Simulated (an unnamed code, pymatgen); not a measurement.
# Powder indexing, worked

Radiation: Cr Kα (mean) X-rays, λ = 2.291 Å. One phase. It contains Pb, As and Ga.

Simulated with pymatgen: kinematic powder X-ray diffraction, neutral independent atoms without anomalous dispersion, Lorentz-polarisation factor of an unpolarised beam without monochromator; no thermal factor. In this Laue class inequivalent planes fall at the same angle; a line is named by one strong member, which may differ between radiations. Listed are lines of intensity 1 or more between 0° and 70°.

```csv
2θ (°),I
17.442,20.5
35.305,34.4
37.534,15.2
38.953,100.0
44.245,11.8
47.903,16.8
54.113,1.9
56.786,14.8
61.892,43.6
66.777,41.6
69.615,4.6
```

Q: What are the crystal system, the lattice parameters and the possible space groups?

The lines index on hexagonal axes, where 1/d² = 4(h² + hk + k²)/(3a²) + l²/c². Least squares over the listed lines gives 4/(3a²) = 0.076933 and 1/c² = 0.001947 Å⁻².

| 2θ (°) | 1/d² obs | hkl | 1/d² calc |
| --- | --- | --- | --- |
| 17.442 | 0.01752 | 003 | 0.01752 |
| 35.305 | 0.07008 | 006 | 0.07008 |
| 37.534 | 0.07888 | 101 | 0.07888 |
| 38.953 | 0.08472 | 012 | 0.08472 |
| 44.245 | 0.10808 | 104 | 0.10808 |
| 47.903 | 0.12560 | 015 | 0.12560 |
| 54.113 | 0.15768 | 009 | 0.15768 |
| 56.786 | 0.17232 | 107 | 0.17232 |
| 61.892 | 0.20152 | 018 | 0.20152 |
| 66.777 | 0.23080 | 110 | 0.23080 |
| 69.615 | 0.24832 | 113 | 0.24832 |

Cell: a = 4.1631 Å, c = 22.6648 Å; volume 340.2 Å³.

All indices obey -h+k+l=3n, so the lattice is rhombohedrally centred (R). The space group sets no further condition on zones or rows. Absences alone leave R3, R-3, R32, R3m and R-3m; intensities must choose among them.

The lines alone don't give the cell's content. In the model, 3 formula units of GaAs2Pb fill the cell, 28.3 Å³ a site, density 6.25 g/cm³.

The pattern was computed from this structure, GaAs2Pb, R3m (no. 160):

```
site  atom    x    y       z
  3a    Pb  2/3  1/3  0.3315
  3a    As  1/3  2/3  0.0570
  3a    As  2/3  1/3  0.1978
  3a    Ga  1/3  2/3  0.1657
```

A made-up structure: cell and coordinates come from a r2SCAN relaxation of a made-up starting structure.

Wall times of the underlying runs (GaAs2Pb), all on 4 threads of Arm Neoverse V1, shared host:

| program | run | level | atoms | k-mesh | cutoff | wall time |
| --- | --- | --- | --- | --- | --- | --- |
| pymatgen | X-ray powder pattern | – | – | – | – | 1.5 s |
| unnamed code | cell relaxation | r2SCAN | 4 | 7×7×7 | 500 eV | 82 s |

[Logs are printed without paths, hosts, clocks, repeated set-up lines and the standing remarks that a program may print on its own settings, such as how far it seeks lower states.]

[A formula made up here can match a known compound.]
